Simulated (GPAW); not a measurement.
Planning a run of GPAW 26.7.0 on ZrS2 (1T monolayer). The input:

```python
import json
import numpy as np
from gpaw.mpi import world
from gpaw.response.g0w0 import G0W0

gw = G0W0('full.gpw',
    filename='gw',
    kpts=[0, 18],
    bands=(10, 14),
    ecut=100.0,
    truncation='2D',
    integrate_gamma='sphere',
    q0_correction=True,
    frequencies={'type': 'nonlinear', 'domega0': 0.15, 'omega2': 15.0},
    eta=0.1,
    nblocksmax=True,
    ecut_extrapolation=True)
gw.calculate()
res = {mode: {k: v for k, v in r.items() if k != 'sigma_eskwn'}
       for mode, r in gw.all_results.items()}

if world.rank == 0:
    with open('result.json', 'w') as f:
        json.dump(res, f, default=lambda x: x.tolist())
```

```sh
mpirun -n 16 gpaw python run.py
```

The stored states that it reads are on a 12×12×1 mesh. The cell holds 3 atoms: 1 Zr and 2 S. Its edges and angles: a = 3.596 Å, b = 3.596 Å, c = 14.300 Å, α = 90.0°, β = 90.0°, γ = 120.0°. Vacuum lies along c.

Estimate wall time and host memory on 16 MPI ranks of Arm Neoverse V2, shared host.

It took 15 min; on shared hardware allow 7.3 min to 29 min. Peak host memory was 7.3 GiB.

The screening grows as filled bands × empty bands × pairs of k points, times the square of the screening basis for the matrix.

[Paths, hosts, dates, memory and timing lines, banners, echoed tables and standing remarks are left out of the program output.]

[Logs are printed without paths, hosts, clocks, repeated set-up lines and the standing remarks that a program may print on its own settings, such as how far it seeks lower states.]

[Runs of the session that timed out or met a known fault of the program may be left out.]

[Hosts, paths, dates, database ids (printed as entryN), source tags and the programs' standing remarks are cut or masked in the printed files.]
